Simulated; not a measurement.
# C on Mo(110): change of the work function, part 3 of 4

How does C on the hollow site change the work function of Mo(110) as the layer fills?

Plane-wave DFT, PBE, built-in PAW.

So far, work function, upper face (eV): step 2 (the clean slab) 4.60; step 3 (37 atoms, coverage 0.111 ML, cell 3x3) 4.72.

### Step 4. The covered slab, k-mesh 6×6×1, coverage 0.25 ML

System of this step: Mo16C (C/Mo(110)). The cell holds 17 atoms: 16 Mo and 1 C. Its edges and angles: a = 5.456 Å, b = 5.456 Å, c = 26.445 Å, α = 90.0°, β = 90.0°, γ = 70.5°. Vacuum lies along c.

Another coverage, to see how the dipoles act on each other as their distance changes.

The input, input.yaml:

```yaml
crystal:
  lattice:
    - [4.4547727214, -3.15, 0.0]
    - [4.4547727214, 3.15, 0.0]
    - [0.0, 0.0, 26.444717352]
  atoms:
    - { symbol: Mo, position: [0.0, 0.0, 0.3403326222] }
    - { symbol: Mo, position: [0.25, 0.25, 0.424560649] }
    - { symbol: Mo, position: [0.0, 0.0, 0.5096294256] }
    - { symbol: Mo, position: [0.25, 0.25, 0.5907855867] }
    - { symbol: Mo, position: [0.0, 0.5, 0.3403326222] }
    - { symbol: Mo, position: [0.25, 0.75, 0.424560649] }
    - { symbol: Mo, position: [0.0, 0.5, 0.5096294256] }
    - { symbol: Mo, position: [0.25, 0.75, 0.5907855867] }
    - { symbol: Mo, position: [0.5, 0.0, 0.3403326222] }
    - { symbol: Mo, position: [0.75, 0.25, 0.424560649] }
    - { symbol: Mo, position: [0.5, 0.0, 0.5096294256] }
    - { symbol: Mo, position: [0.75, 0.25, 0.5907855867] }
    - { symbol: Mo, position: [0.5, 0.5, 0.3403326222] }
    - { symbol: Mo, position: [0.75, 0.75, 0.424560649] }
    - { symbol: Mo, position: [0.5, 0.5, 0.5096294256] }
    - { symbol: Mo, position: [0.75, 0.75, 0.5907855867] }
    - { symbol: C, position: [0.42, 0.42, 0.6596673778] }
kpoints:
  mp_grid: { grid: [6, 6, 1] }
hamiltonian:
  xc: pbe
scf:
  occupations: { method: fermi_dirac, width: 0.1 }
  convergence: { dr2_threshold: 1.0e-08 }
efield:
  axis: 3
  dipole_correction: true
  ramp_position: 0.97
  ramp_width: 0.06
relax:
  f_tol: 0.02
  max_steps: 60
  constraints: [{ sites: [0, 1, 4, 5, 8, 9, 12, 13] }]
output:
  dos: { projected: true, e_range: [-8, 4] }
  write_potential: true
  write_density: true
  volumetric_format: npy
  elf: true
```

Launch:

```bash
> dft run input.yaml --threads 4 --pin off --max-ram 16384MiB --backend cpu --events-out ev --progress --plain --runs-dir out
```

Numbers of over 12 decimals in the logs are rounded to 6 here.

Output:

```text
[...]
Crystal: 17 atoms, lattice volume = 742.173 Å³
Basis set: ecut = 420 eV, 14493 PW (Γ), exchange–correlation on 80×80×360 points (8 copies of the dense FFT grid, shifted against one another)
Bands: 137, of which v1, the nominal top of the filled ones, is band 114 counted from 1 (113 counted from 0)
Symmetry: 2 space group operations
[...]
k-points: 13 of 36 (time reversal used)
[...]
SCF iter   1: F=—  HF=-79534.917386 eV  |F-HF|=—  |Δ(HF+E_count)|=         —  Δρ=4.58e-3  dr2=5.61e-1  ethr=1.77e-3  p=-0.164 e·Å  D=-4.01e-2 V/Å  ΔV_dip=1.06 eV  dr2_dipole=6.29e-3  V_vac-E_F(+/−)=5.89/4.83 eV  ⟨swp⟩=9.2  Hψ=8864  notcnv=0
[...]
SCF iter  10: F=-79534.896460 eV  HF=-79534.896460 eV  |F-HF|=1.24e-8  |Δ(HF+E_count)|=   3.65e-8  Δρ=5.58e-7  dr2=4.08e-9  ethr=4.39e-12  p=-0.204 e·Å  D=-4.96e-2 V/Å  ΔV_dip=1.31 eV  dr2_dipole=4.96e-10  V_vac-E_F(+/−)=5.95/4.64 eV  ⟨swp⟩=11.5  Hψ=13414  notcnv=0
SCF 1 converged in 10 iterations: F = -79534.896460 eV  dr2 = 4.08e-9
[...]
relax step   1: F+E_penalty+E_count = -79534.89646035 eV  Δ(F+E_penalty+E_count) = +0.000e0 eV  max|allowed force component| = 4.836e0 eV/Å  Δτ_max = 0.0000 Å  (10 SCF iters, accepted)
[...]
SCF iter  10: F=-79536.136085 eV  HF=-79536.136085 eV  |F-HF|=1.43e-8  |Δ(HF+E_count)|=   2.15e-8  Δρ=4.49e-7  dr2=1.92e-9  ethr=4.39e-12  p=-0.169 e·Å  D=-4.12e-2 V/Å  ΔV_dip=1.09 eV  dr2_dipole=2.88e-11  V_vac-E_F(+/−)=5.72/4.63 eV  ⟨swp⟩=10.5  Hψ=12959  notcnv=0
SCF 2 converged in 10 iterations: F = -79536.136085 eV  dr2 = 1.92e-9
relax step   2: F+E_penalty+E_count = -79536.13608504 eV  Δ(F+E_penalty+E_count) = -1.240e0 eV  max|allowed force component| = 4.252e0 eV/Å  Δτ_max = 0.1949 Å  (10 SCF iters, accepted)
[...]
SCF iter  10: F=-79536.961278 eV  HF=-79536.961278 eV  |F-HF|=1.26e-8  |Δ(HF+E_count)|=   1.96e-8  Δρ=4.23e-7  dr2=1.80e-9  ethr=4.39e-12  p=-0.123 e·Å  D=-2.99e-2 V/Å  ΔV_dip=0.79 eV  dr2_dipole=2.65e-11  V_vac-E_F(+/−)=5.42/4.63 eV  ⟨swp⟩=11.2  Hψ=12949  notcnv=0
SCF 3 converged in 10 iterations: F = -79536.961278 eV  dr2 = 1.80e-9
relax step   3: F+E_penalty+E_count = -79536.96127763 eV  Δ(F+E_penalty+E_count) = -8.252e-1 eV  max|allowed force component| = 2.238e0 eV/Å  Δτ_max = 0.1950 Å  (10 SCF iters, accepted)
[...]
relax step   4: F+E_penalty+E_count = -79537.29892985 eV  Δ(F+E_penalty+E_count) = -3.377e-1 eV  max|allowed force component| = 4.931e-1 eV/Å  Δτ_max = 0.1948 Å  (9 SCF iters, accepted)
[...]
relax step   5: F+E_penalty+E_count = -79537.35174866 eV  Δ(F+E_penalty+E_count) = -5.282e-2 eV  max|allowed force component| = 3.314e-1 eV/Å  Δτ_max = 0.1900 Å  (10 SCF iters, accepted)
[...]
relax step   6: F+E_penalty+E_count = -79537.42408666 eV  Δ(F+E_penalty+E_count) = -7.234e-2 eV  max|allowed force component| = 3.171e-1 eV/Å  Δτ_max = 0.2000 Å  (10 SCF iters, accepted)
[...]
relax step   7: F+E_penalty+E_count = -79537.44946286 eV  Δ(F+E_penalty+E_count) = -2.538e-2 eV  max|allowed force component| = 3.590e-1 eV/Å  Δτ_max = 0.1271 Å  (9 SCF iters, accepted)
[...]
relax step   8: F+E_penalty+E_count = -79537.46519655 eV  Δ(F+E_penalty+E_count) = -1.573e-2 eV  max|allowed force component| = 1.381e-1 eV/Å  Δτ_max = 0.1448 Å  (10 SCF iters, accepted)
SCF iter   1: F=—  HF=-79537.470859 eV  |F-HF|=—  |Δ(HF+E_count)|=         —  Δρ=1.05e-3  dr2=9.04e-3  ethr=5.75e-5  p=-0.083 e·Å  D=-2.03e-2 V/Å  ΔV_dip=0.54 eV  dr2_dipole=5.66e-5  V_vac-E_F(+/−)=5.16/4.63 eV  ⟨swp⟩=2.1  Hψ=3057  notcnv=0
[...]
SCF iter   8: F=-79537.468894 eV  HF=-79537.468894 eV  |F-HF|=1.15e-8  |Δ(HF+E_count)|=   7.37e-8  Δρ=5.76e-7  dr2=3.53e-9  ethr=4.39e-12  p=-0.087 e·Å  D=-2.11e-2 V/Å  ΔV_dip=0.56 eV  dr2_dipole=1.15e-11  V_vac-E_F(+/−)=5.18/4.63 eV  ⟨swp⟩=10.6  Hψ=13108  notcnv=0
SCF 9 converged in 8 iterations: F = -79537.468894 eV  dr2 = 3.53e-9
relax step   9: F+E_penalty+E_count = -79537.46889397 eV  Δ(F+E_penalty+E_count) = -3.697e-3 eV  max|allowed force component| = 1.963e-2 eV/Å  Δτ_max = 0.0293 Å  (8 SCF iters, accepted)
[...]
WARN: The output density's exchange-correlation potential varies sharply where the density is thin. Do not read a vacuum level from v_tot or v_xc, or from such a field of the output density. On a cell that repeats whose density bears no net charge and no dipole along the vacuum's axis use v_es (v_loc + v_h of the components); under efield.dipole_correction with no amplitude use v_es + v_field, which holds any externa [...]
SCF converged after 8 iterations
Free energy (F): -79537.468894 eV
[...]
Internal energy: -79537.076148 eV  (E = F + TS)
E sigma→0 (E₀):  -79537.272521 eV
Entropy (-TS):   -0.392746 eV (-23.103 meV/atom)
Fermi energy:    4.046319 eV
Dipole field:    D = -0.021091 V/Å  (p = -0.086506 e·Å, saw-weighted, corrected)
Work function:   Φ+ = 5.1840 eV   Φ− = 4.6263 eV
[...]
--- Forces (eV/Å), atoms counted from 1 ---
  atom   1  Mo     0.00015788    -0.00000000     0.53330613
  atom   2  Mo     0.13706735     0.00000000    -0.69695992
  atom   3  Mo     0.00391044     0.00000000    -0.01963463
  atom   4  Mo    -0.01099656     0.00000000     0.00053332
  atom   5  Mo    -0.00011887     0.00032428     0.64263102
  atom   6  Mo     0.00124639     0.09713124    -0.41136264
  atom   7  Mo    -0.00219573     0.00251830     0.01526284
  atom   8  Mo     0.00144107    -0.00927529     0.00495663
  atom   9  Mo    -0.00011887    -0.00032428     0.64263102
  atom  10  Mo     0.00124639    -0.09713124    -0.41136264
  atom  11  Mo    -0.00219573    -0.00251830     0.01526284
  atom  12  Mo     0.00144107     0.00927529     0.00495663
  atom  13  Mo    -0.00004199    -0.00000000     0.38024843
  atom  14  Mo    -0.13530734     0.00000000    -0.69800646
  atom  15  Mo    -0.00411591    -0.00000000     0.00028460
  atom  16  Mo     0.00953462    -0.00000000    -0.00267401
  atom  17  C     -0.00096861     0.00000000    -0.00007064
  max |Σ_I F_I| component: 1.44e-5 eV/Å
--- Band table (eV; the first three rows and the last of 13) ---
  k-point 0: bands = [... 110 lower, 4.5616, 4.7910, 4.9532, 5.0408, 5.0412, 5.0598, 5.1958, 5.3505, ... 19 higher]
  k-point 1: bands = [... 110 lower, 4.3261, 4.4105, 4.6011, 4.6784, 4.7396, 4.9694, 5.0220, 5.0880, ... 19 higher]
  k-point 2: bands = [... 110 lower, 3.6330, 3.7456, 3.7963, 3.9387, 4.3860, 4.4848, 4.5980, 4.7348, ... 19 higher]
  k-point 12: bands = [... 110 lower, 3.2768, 3.3443, 3.3670, 3.3994, 3.4154, 3.4301, 3.5796, 3.9163, ... 19 higher]
--- Relaxed structure (9 steps of the walk, 9 accepted, 0 SCFs on fresh bases) ---
  F+E_penalty+E_count = -79537.46889397 eV   max|allowed force component| = 1.963e-2 eV/Å
  atoms:
    - { symbol: Mo, position: [0.0, 0.0, 0.3403326222] }
    - { symbol: Mo, position: [0.25, 0.25, 0.424560649] }
    - { symbol: Mo, position: [-1.0803620469012228e-5, -1.0803620469009894e-5, 0.507125] }
    - { symbol: Mo, position: [0.258493, 0.258493, 0.593617] }
    - { symbol: Mo, position: [2.7755575615628914e-17, 0.5, 0.3403326222] }
    - { symbol: Mo, position: [0.250000, 0.75, 0.424560649] }
    - { symbol: Mo, position: [7.872362523381193e-5, 0.500017, 0.510813] }
    - { symbol: Mo, position: [0.237600, 0.762456, 0.591766] }
    - { symbol: Mo, position: [0.5, 2.7755575615628914e-17, 0.3403326222] }
    - { symbol: Mo, position: [0.75, 0.250000, 0.424560649] }
    - { symbol: Mo, position: [0.500017, 7.872362523381193e-5, 0.510813] }
    - { symbol: Mo, position: [0.762456, 0.237600, 0.591766] }
    - { symbol: Mo, position: [0.5, 0.5, 0.3403326222] }
    - { symbol: Mo, position: [0.75, 0.75, 0.424560649] }
    - { symbol: Mo, position: [0.500083, 0.500083, 0.508530] }
    - { symbol: Mo, position: [0.741594, 0.741594, 0.593639] }
    - { symbol: C, position: [0.500150, 0.500150, 0.632569] }
```

It took 6.9 min on 4 threads of Arm Neoverse V1, shared host; peak memory 2.8 GiB; 27 min of CPU time.

The steps of the relaxation:

```csv
step,energy less that of the first step (eV),largest force component (eV/Å)
1,0.0000,4.8362
2,-1.2396,4.2519
3,-2.0648,2.2379
4,-2.4025,0.4931
5,-2.4553,0.3314
6,-2.5276,0.3171
7,-2.5530,0.3590
8,-2.5687,0.1381
9,-2.5724,0.0196
```

The run keeps the 2 symmetry operations that it works with, so distortions that break them were not tested.

The atoms that moved most (Å):

```csv
atom,dx,dy,dz,length
C17,0.714,0.000,-0.717,1.012
Mo4,0.076,0.000,0.075,0.106
Mo16,-0.075,0.000,0.075,0.106
Mo8,0.000,0.078,0.026,0.082
Mo12,0.000,-0.078,0.026,0.082
Mo3,0.000,0.000,-0.066,0.066
Mo7,0.000,0.000,0.031,0.031
Mo11,0.000,0.000,0.031,0.031
```

The relaxed structure:

```
Mo C
1.0
     4.45477   -3.15000    0.00000
     4.45477    3.15000    0.00000
     0.00000    0.00000   26.44472
Mo C
16 1
Direct
  0.00000 0.00000 0.34033
  0.25000 0.25000 0.42456
  0.99999 0.99999 0.50712
  0.25849 0.25849 0.59362
  0.00000 0.50000 0.34033
  0.25000 0.75000 0.42456
  0.00008 0.50002 0.51081
  0.23760 0.76246 0.59177
  0.50000 0.00000 0.34033
  0.75000 0.25000 0.42456
  0.50002 0.00008 0.51081
  0.76246 0.23760 0.59177
  0.50000 0.50000 0.34033
  0.75000 0.75000 0.42456
  0.50008 0.50008 0.50853
  0.74159 0.74159 0.59364
  0.50015 0.50015 0.63257
```

Numbers from this step:

| Item | Value |
| --- | --- |
| energy at zero smearing | -79537.2725 eV |
| work function, upper face | 5.184 eV |
| work function, lower face | 4.626 eV |
| dipole along the normal | -0.08651 e·Å |
| step between the vacuum levels | 0.5578 eV |

The density of states has structure finer than the step of the table below, so its rows give means over 0.2 eV, whole bins alone (the curve runs from -8 to 1.5 eV). Peaks (eV: height): -2.98: 28.0, -2.74: 29.3, -2.65: 32.0, -2.56: 26.2, -2.14: 26.0, -1.83: 27.0, 1.32: 28.0.

The density of states by energy, zero at the Fermi level; means over each step:

```csv
energy (eV),density of states (states/eV a cell)
-6.8,0
-6.6,0.342
-6.4,0.988
-6.2,0.950
-6.0,1.07
-5.8,1.14
-5.6,1.28
-5.4,2.24
-5.2,3.37
-5.0,7.52
-4.8,15.6
-4.6,16.6
-4.4,18.1
-4.2,22.0
-4.0,18.9
-3.8,23.2
-3.6,21.8
-3.4,18.4
-3.2,21.4
-3.0,24.3
-2.8,24.1
-2.6,22.5
-2.4,16.7
-2.2,21.6
-2.0,17.9
-1.8,23.0
-1.6,22.6
-1.4,19.7
-1.2,21.1
-1.0,16.8
-0.8,15.7
-0.6,16.5
-0.4,12.4
-0.2,10.8
0.0,11.2
0.2,14.7
0.4,18.8
0.6,20.1
0.8,21.2
1.0,23.3
1.2,25.2
1.4,23.2
```

Projected DOS per atom over height of the atomic layer and energy from the Fermi level. Layers: Mo4 Mo4 Mo4 Mo4 C from below.

Ten even steps from '_' (0.00 states/eV) to '@' (1.76 states/eV), each cell a mean:
```
%%%%##%%..
########..
%%++++**..
++::::==..
##----==--
**--==##==
@@====%%::
@@**####::
##****##::
%%%%****::
**@@@@++--
**##****++
**%%****++
--%%%%++==
::**##--::
__........
__________
__________
__________
__________
__________
__________
```
Columns: height of the atomic layer (Å) from 9 to 16.7 (not evenly spaced); rows upwards: energy from the Fermi level (eV) from -7.96 to 1.45.

Valence density in the ca plane at fractional y = 0.500, with atoms of Mo and C within 0.2 Å of it. It is the smooth field of the valence electrons, not physical close to the nuclei.

Ten steps, logarithmic in the rise over the least value, from '0' (0.0 e/Å³) to '9' (6.5 e/Å³), each cell a mean:
```
79997433333358998643333210000000000000000000
57876433333346887433333211000000000000000000
34554333333334554333443221000000000000000000
33443333443333443333443321100000000000000000
35554333333334554333344443100000000000000000
57886433333347886433345654210000000000000000
79997433333468998533346765310000000000000000
79998533333469998533346766410000000000000000
68997433333358997533345665310000000000000000
46764333333345665333344543210000000000000000
34443333433334443333344332100000000000000000
34443333433333444333443321000000000000000000
46765333333335675433333211000000000000000000
68997433333357998533333210000000000000000000
79998533333368999643332210000000000000000000
```
Columns run along c (16.0 Å, from fractional 0.31 to 0.92 of the cell), rows up along a (5.5 Å). Atoms in or near the plane, at fractional coordinates: Mo at (0.34, 0.00), Mo at (0.51, 0.00), Mo at (0.34, 0.50), Mo at (0.51, 0.50), C at (0.63, 0.50).

Electrostatic potential energy in the ca plane at fractional y = 0.500, with atoms of Mo and C within 0.2 Å of it. With pseudopotentials it is smooth inside the atoms' cores, unlike the true potential.

Ten even steps from '0' (-70 eV) to '9' (9 eV), each cell a mean:
```
51004899999972002689999999999999999999999999
74346899999985335899999999999999999999999999
88778999889998778999889999999999999999999999
98889999889999889999889999999999999999999999
87778999889998778999989999999999999999999999
74236899999985335899998778999999999999999999
51004899999862002799996116999999999999999999
40003799999861002689985005999999999999999999
62015899999973114799997447999999999999999999
86567999999987557899998889999999999999999999
98889999889998888999889999999999999999999999
98889999889998888999889999999999999999999999
86567999999987557899989999999999999999999999
62015899999974103799999999999999999999999999
40003799999962001689999999999999999999999999
```
Columns run along c (16.0 Å, from fractional 0.31 to 0.92 of the cell; values clipped at the 3rd and 97th percentile), rows up along a (5.5 Å). Atoms in or near the plane, at fractional coordinates: Mo at (0.34, 0.00), Mo at (0.51, 0.00), Mo at (0.34, 0.50), Mo at (0.51, 0.50), C at (0.63, 0.50).

ELF in the ca plane at fractional y = 0.500, with atoms of Mo and C within 0.2 Å of it. It is the smooth field of the valence electrons, not physical close to the nuclei.

Values, 8 rows by 16 columns, each cell a mean:
```
0.58 0.52 0.36 0.34 0.36 0.65 0.35 0.33 0.35 0.16 0.02 0.00 0.00 0.00 0.00 0.00
0.33 0.31 0.36 0.32 0.36 0.32 0.36 0.30 0.34 0.25 0.05 0.00 0.00 0.00 0.00 0.00
0.37 0.34 0.36 0.32 0.33 0.41 0.32 0.30 0.63 0.64 0.19 0.01 0.00 0.00 0.00 0.00
0.60 0.55 0.37 0.36 0.43 0.62 0.35 0.41 0.48 0.73 0.31 0.02 0.00 0.00 0.00 0.00
0.58 0.52 0.36 0.34 0.38 0.65 0.32 0.38 0.61 0.74 0.29 0.02 0.00 0.00 0.00 0.00
0.34 0.31 0.36 0.33 0.36 0.32 0.36 0.29 0.53 0.53 0.14 0.01 0.00 0.00 0.00 0.00
0.37 0.34 0.36 0.32 0.32 0.41 0.32 0.30 0.32 0.19 0.03 0.00 0.00 0.00 0.00 0.00
0.60 0.54 0.37 0.36 0.40 0.62 0.39 0.35 0.37 0.16 0.02 0.00 0.00 0.00 0.00 0.00
```
Columns run along c (16.0 Å, from fractional 0.31 to 0.92 of the cell), rows up along a (5.5 Å). Atoms in or near the plane, at fractional coordinates: Mo at (0.34, 0.00), Mo at (0.51, 0.00), Mo at (0.34, 0.50), Mo at (0.51, 0.50), C at (0.63, 0.50).

The relaxation took 9 steps and lowered the energy by 2.6 eV; the largest force on the free atoms ends at 0.020 eV/Å.

By hand: a sheet of dipoles makes a step −p/(ε₀A) in the electron's potential. With e/ε₀ = 180.95 V·Å, p = -0.08651 e·Å and A = 28.07 Å², that is −180.95 × (-0.08651) / 28.07 = +0.558 eV, and the two vacuum levels of the run differ by +0.558 eV.

The covered face has 5.18 eV, +0.59 eV against the clean one; the bare back face has moved by -0.07 eV, a measure of how thin the slab is.

### Step 5. Adsorbate added, k-mesh 6×6×1, coverage 0.5 ML

System of this step: Mo8C (C/Mo(110)). The cell holds 18 atoms: 16 Mo and 2 C. Cell: a = 5.456 Å, b = 5.456 Å, c = 26.445 Å, α = 90.0°, β = 90.0°, γ = 70.5°. Vacuum lies along c.

Another coverage, to see how the dipoles act on each other as their distance changes.

input.yaml, as its differences from that of step 4:

```diff
@@ -23,2 +23,3 @@
     - { symbol: C, position: [0.42, 0.42, 0.6596673778] }
+    - { symbol: C, position: [0.92, 0.42, 0.6596673778] }
 kpoints:
```

Output:

```text
[...]
Crystal: 18 atoms, lattice volume = 742.173 Å³
Basis set: ecut = 420 eV, 14493 PW (Γ), exchange–correlation on 80×80×360 points (8 copies of the dense FFT grid, shifted against one another)
Bands: 140, of which v1, the nominal top of the filled ones, is band 116 counted from 1 (115 counted from 0)
Symmetry: 2 space group operations
[...]
- { symbol: Mo, position: [0.247817, 0.751655, 0.594550] }
[...]
- { symbol: Mo, position: [0.5, 0.5, 0.3403326222] }
    - { symbol: Mo, position: [0.75, 0.75, 0.424560649] }
    - { symbol: Mo, position: [0.500257, 0.499750, 0.509849] }
    - { symbol: Mo, position: [0.747817, 0.751655, 0.594550] }
    - { symbol: C, position: [0.501263, 0.500213, 0.637329] }
    - { symbol: C, position: [1.001263, 0.500213, 0.637329] }
[key lines of the parts left out:]
SCF converged after 8 iterations
Free energy (F): -79787.091453 eV
Fermi energy:    3.953487 eV
Dipole field:    D = -0.045797 V/Å  (p = -0.187836 e·Å, saw-weighted, corrected)
Work function:   Φ+ = 5.8242 eV   Φ− = 4.6132 eV
```

It took 12 min on 4 threads; peak memory 3.3 GiB; 46 min of CPU time.

[end of part 3 of 4]

[Logs are printed without paths, hosts, clocks, repeated set-up lines and the standing remarks that a program may print on its own settings, such as how far it seeks lower states.]

[Hosts, paths, dates, database ids (printed as entryN), source tags and the programs' standing remarks are cut or masked in the printed files.]

[Maps of the electrostatic potential energy from the program leave out the sawtooth potential of an applied field or a dipole correction, so their vacuum need not be flat; planar profiles and work functions include it.]

[The density of states shown here was stored with 400 of the rows of the run's finer table, so its peaks can read low, often by over a quarter, or be missed, and its means over a window can be off by a tenth or more.]
